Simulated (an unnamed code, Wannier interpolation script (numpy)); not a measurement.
# 1T SbSI monolayer: topological class of the filled bands

Aim: the topological invariants of the filled bands of 1T SbSI monolayer with spin–orbit coupling.

Program: the unnamed code. Level of theory: PBE, plane waves, spinors with spin–orbit coupling. Results are calculated unless marked as measured.

**1. Starting point**

The cell holds 3 atoms: 1 Sb, 1 S and 1 I. Its edges and angles: a = 3.581 Å, b = 3.581 Å, c = 15.980 Å, α = 90.0°, β = 90.0°, γ = 120.0°. own sheet built from covalent radii, 13 A of vacuum; start for a relaxation. Vacuum lies along c.

 

**2. Coarse relaxation**

The built sheet is only a guess, so atoms and in-plane cell are relaxed first, cheaply: no spin–orbit coupling and a coarse mesh. The height of the cell is held.

input.yaml

```yaml
crystal:
  lattice:
    - [3.58092, 0.0, 0.0]
    - [-1.79046, 3.101168, 0.0]
    - [0.0, 0.0, 15.98]
  atoms:
    - { symbol: Sb, position: [0.0, 0.0, 0.51194841] }
    - { symbol: S, position: [0.33333333, 0.66666667, 0.5871337] }
    - { symbol: I, position: [0.66666667, 0.33333333, 0.40091789] }
kpoints:
  mp_grid: { grid: [6, 6, 1] }
scf:
  occupations: { method: fermi_dirac, width: 0.05 }
  max_iter: 100
hamiltonian:
  xc: pbe
relax:
  adjacent_minimum: "off"
  f_tol: 0.05
  max_steps: 40
  cell: { fix: [c, alpha, beta] }
```

Started as:

```sh
dft run input.yaml --threads 4 --pin off --max-ram 10240MiB --backend cpu --events-out ev --progress --plain --runs-dir out
```

Numbers of over 12 decimals in the logs are rounded to 6 here.

Output:

```text
Engine: dft, x86_64-unknown-linux-gnu
Pseudopotentials: kind: paw
Pseudopotential: Sb, paw, valence charge 15, recommended cutoff 420 eV (normal), Sb.paw
Pseudopotential: S, paw, valence charge 6, recommended cutoff 420 eV (normal), S.paw
Pseudopotential: I, paw, valence charge 17, recommended cutoff 420 eV (normal), I.paw
Functional definition: PBE
  parameter kappa = 0.804
[...]
F+E_penalty+E_count = -14900.25268896 eV   max|allowed force component| = 3.353e-2 eV/Å   (the final SCF, on the basis selected at the relaxed cell)
  cell:  # Å, volume = 231.1887 Å³
    - [4.087235, 0.0, 0]
    - [-2.043618, 3.539650, 0]
    - [0, 0, 15.98]
  atoms:
    - { symbol: Sb, position: [0, 0, 0.517201] }
    - { symbol: S, position: [0.333333, 0.666667, 0.599424] }
    - { symbol: I, position: [0.666667, 0.333333, 0.383374] }
[key lines of the parts left out:]
SCF converged after 8 iterations
Free energy (F): -14900.252689 eV
Fermi energy:    -0.150876 eV
P = ⅓ Tr σ = -0.0066 GPa (-0.066 kbar)
```

It took 13 s on 4 threads of Intel Xeon Platinum 8488C (Sapphire Rapids), shared host; peak memory 0.63 GiB.

The steps of the relaxation:

```csv
step,energy less that of the first step (eV),largest force component (eV/Å),pressure (GPa),volume (Å³)
1,0.0000,5.4881,15.07,177.46
2,-1.7366,2.7286,8.63,184.61
3,-2.7168,0.8602,3.24,202.66
4,-2.9712,0.2994,0.91,221.53
5,-2.9973,0.0567,0.12,227.53
6,-2.9978,0.0114,0.00,228.42
7*,-3.0127,0.0118,0.13,228.42
8,-3.0141,0.0147,0.03,230.35
9,-3.0142,0.0336,-0.01,231.19
10*,-3.0143,0.0335,-0.01,231.19
```

Relaxation steps marked * repeat the geometry before them on a plane-wave basis chosen anew for their cell, so energy and pressure can jump there.

The run keeps the 6 symmetry operations that it works with, so distortions that break them were not tested.

```csv
cell as run,before,after,change
a (Å),3.581,4.087,+14.1 %
b (Å),3.581,4.087,+14.1 %
```

The atoms that moved most (Å, along periodic axes as changes of fractional coordinates times the final cell, across vacuum about the mean position):

```csv
atom,dx,dy,dz,length
I3,0.000,0.000,-0.280,0.280
S2,0.000,0.000,0.196,0.196
Sb1,0.000,0.000,0.084,0.084
```

Final coordinates:

```
Sb S I
1.0
     4.08724    0.00000    0.00000
    -2.04362    3.53965    0.00000
     0.00000    0.00000   15.98000
Sb S I
1 1 1
Direct
  0.00000 0.00000 0.51720
  0.33333 0.66667 0.59942
  0.66667 0.33333 0.38337
```

**3. Relaxation**

A finer mesh and a tighter force limit carry the relaxation on; a new start also renews the basis for the changed cell.

input.yaml

```yaml
crystal:
  lattice:
    - [4.0872353228, 0.0, 0.0]
    - [-2.0436176614, 3.5396496208, 0.0]
    - [0.0, 0.0, 15.98]
  atoms:
    - { symbol: Sb, position: [0.0, 0.0, 0.5172011549] }
    - { symbol: S, position: [0.3333333333, 0.6666666667, 0.5994244978] }
    - { symbol: I, position: [0.6666666667, 0.3333333333, 0.3833743473] }
kpoints:
  mp_grid: { grid: [7, 7, 1] }
scf:
  occupations: { method: fermi_dirac, width: 0.05 }
  max_iter: 100
hamiltonian:
  xc: pbe
relax:
  adjacent_minimum: "off"
  f_tol: 0.01
  max_steps: 60
  cell: { fix: [c, alpha, beta] }
```

Output:

```text
[...]
Crystal: 3 atoms, lattice volume = 231.189 Å³
Basis set: ecut = 420 eV, 4505 PW (Γ), exchange–correlation on 60×60×216 points (8 copies of the dense FFT grid, shifted against one another)
Bands: 23, of which v1, the nominal top of the filled ones, is band 19 counted from 1 (18 counted from 0)
Symmetry: 6 space group operations
[...]
k-points: 8 of 49 (time reversal used)
[...]
-0.000000      -0.000000      -0.002684
  P = ⅓ Tr σ = -0.0016 GPa (-0.016 kbar)
--- Relaxed structure (3 steps of the walk, 2 accepted, 1 SCFs on fresh bases) ---
[...]
cell:  # Å, volume = 231.1407 Å³
    - [4.086810, 0.0, 0]
    - [-2.043405, 3.539282, 0]
    - [0, 0, 15.98]
  atoms:
    - { symbol: Sb, position: [0, 0, 0.517371] }
    - { symbol: S, position: [0.333333, 0.666667, 0.599271] }
    - { symbol: I, position: [0.666667, 0.333333, 0.383359] }
[key lines of the parts left out:]
SCF converged after 10 iterations
Free energy (F): -14900.257573 eV
Fermi energy:    -0.141972 eV
```

Run time: 3.6 s. Hardware: 4 threads; peak memory 0.61 GiB.

Little changed from the start: no atom moved by 0.005 Å and no cell edge by 0.1 %.

**4. The state with spin–orbit coupling, the unnamed code**

Spin–orbit coupling can change the order of the bands, so the run uses two-component states.

input.yaml

```yaml
crystal:
  lattice:
    - [4.0868103603, 0.0, 0.0]
    - [-2.0434051801, 3.5392815925, 0.0]
    - [0.0, 0.0, 15.98]
  atoms:
    - { symbol: Sb, position: [0.0, 0.0, 0.517370674] }
    - { symbol: S, position: [0.3333333333, 0.6666666667, 0.5992705869] }
    - { symbol: I, position: [0.6666666667, 0.3333333333, 0.3833587391] }
kpoints:
  mp_grid: { grid: [6, 6, 1] }
  band_path:
    path:
      - [0.0, 0.0, 0.0]
      - [0.5, 0.0, 0.0]
      - [0.3333333333, 0.3333333333, 0.0]
      - [0.0, 0.0, 0.0]
    npoints: 15
scf:
  occupations: { method: fermi_dirac, width: 0.05 }
  n_extra_bands: 8
  max_iter: 120
hamiltonian:
  xc: pbe
magnetization:
  noncollinear: true
  spin_orbit: true
output:
  write_bands: true
  eigenvalues: true
checkpoint:
  write: ck
```

Output:

```text
[...]
non-collinear run that drives no moment, with spin-orbit: no starting moment large enough to seed its density (crystal.atoms[].spin), no starting occupations that ask for one, no magnetisation constraint and no magnetic field, so the semilocal B_xc is pinned to zero
Crystal: 3 atoms, lattice volume = 231.141 Å³
Basis set: ecut = 420 eV, 4505 PW (Γ)
[...]
k-point 0: bands = [... 34 lower, -1.5881, -1.5881, -1.1903, -1.1903, 0.4464, 0.4464, 1.2451, 1.2451, ... 4 higher]
  k-point 1: bands = [... 34 lower, -1.6464, -1.5249, -1.0172, -0.9611, 0.5882, 0.8809, 1.5906, 1.7748, ... 4 higher]
  k-point 2: bands = [... 34 lower, -1.8734, -1.7998, -1.4971, -1.4531, 1.0179, 1.0920, 2.2775, 2.3206, ... 4 higher]
  k-point 6: bands = [... 34 lower, -2.3773, -2.3407, -1.3961, -1.1729, 2.0387, 2.2410, 2.3391, 2.5465, ... 4 higher]
[key lines of the parts left out:]
SCF converged after 9 iterations
Magnetization: |M| = 0.0000 μB,  M = (+0.0000, +0.0000, +0.0000) μB
Free energy (F): -14905.691184 eV
Fermi energy:    -0.188058 eV
```

It took 15 s on 4 threads; peak memory 1.3 GiB.

Numbers from this step:

```
Fermi energy                      : -0.1881 eV
gap, the smaller of mesh and path : 1.258 eV
```

The run, held to time reversal, converged; its Fermi energy lies at -0.19 eV on this program's zero.

**5. Topological invariants**

The run restarts from the converged density, follows the filled states over planes of the zone, and reads parities where the symmetry of the state allows it.

input.yaml, the sections that differ from step 4:

```yaml
kpoints:
  mp_grid: { grid: [6, 6, 1] }
checkpoint:
  read: ck
output:
  topological_invariants: true
# crystal, scf, hamiltonian, magnetization: as in step 4
```

Output:

```text
[...]
Crystal: 3 atoms, lattice volume = 231.141 Å³
Basis set: ecut = 420 eV, 4505 PW (Γ)
Bands: 46, of which v1, the nominal top of the filled ones, is band 38 counted from 1 (37 counted from 0)
Symmetry: 6 space group operations + 6 with time reversal
[...]
k-points: 7 of 36 (time reversal used)
[...]
--- Topological invariants of the lowest 38 bands, as many as the electrons (of this functional, at the state reached) ---
  two sampled axes: the sheet's index is ν = 0
  bands 38 and 39 are separated throughout the plane, as estimated from the states at the SCF's k-points
  smallest direct gap kept (no minimum is searched for): 1.5242 eV, known to 1.0e-3 eV, at k = (0.0833, 0.8272, 0.0000) in reciprocal vectors
  plane       ν
  k3 = 0      0
[key lines of the parts left out:]
Converged-ψ floor refinement (derivative, response, wavefunction or occupation consumer): ⟨swp⟩=9.6  Hψ=2352  notcnv=0
SCF converged after 3 iterations
Magnetization: |M| = 0.0000 μB,  M = (+0.0000, +0.0000, +0.0000) μB
Free energy (F): -14905.691184 eV
Fermi energy:    -0.188073 eV
```

It took 13 s on 4 threads; peak memory 1.3 GiB; 48 s of CPU time.

Planes of the zone:

```csv
normal,place,result
b3,centre,ν = 0
```

The Z₂ index is 0: no edge states are protected by time reversal.

**6. Outcome**

```json
{
  "direct gap between filled and empty bands": "open",
  "Z₂ index of the sheet": "0"
}
```

The Z₂ index is 0: no edge states are protected by time reversal.

[Logs and program files are shortened in this print: banners, set-up blocks, solver, clock and traceback lines can be left out without a mark of their own.]

[Logs are printed without paths, hosts, clocks, repeated set-up lines and the standing remarks that a program may print on its own settings, such as how far it seeks lower states.]

[Hosts, paths, dates, database ids (printed as entryN), source tags and the programs' standing remarks are cut or masked in the printed files.]

[Where a cell is said to come from a database of computed structures, the database is the Materials Project.]

[Lattice constants of own cells that a recipe calls measured were typed without a cited source.]
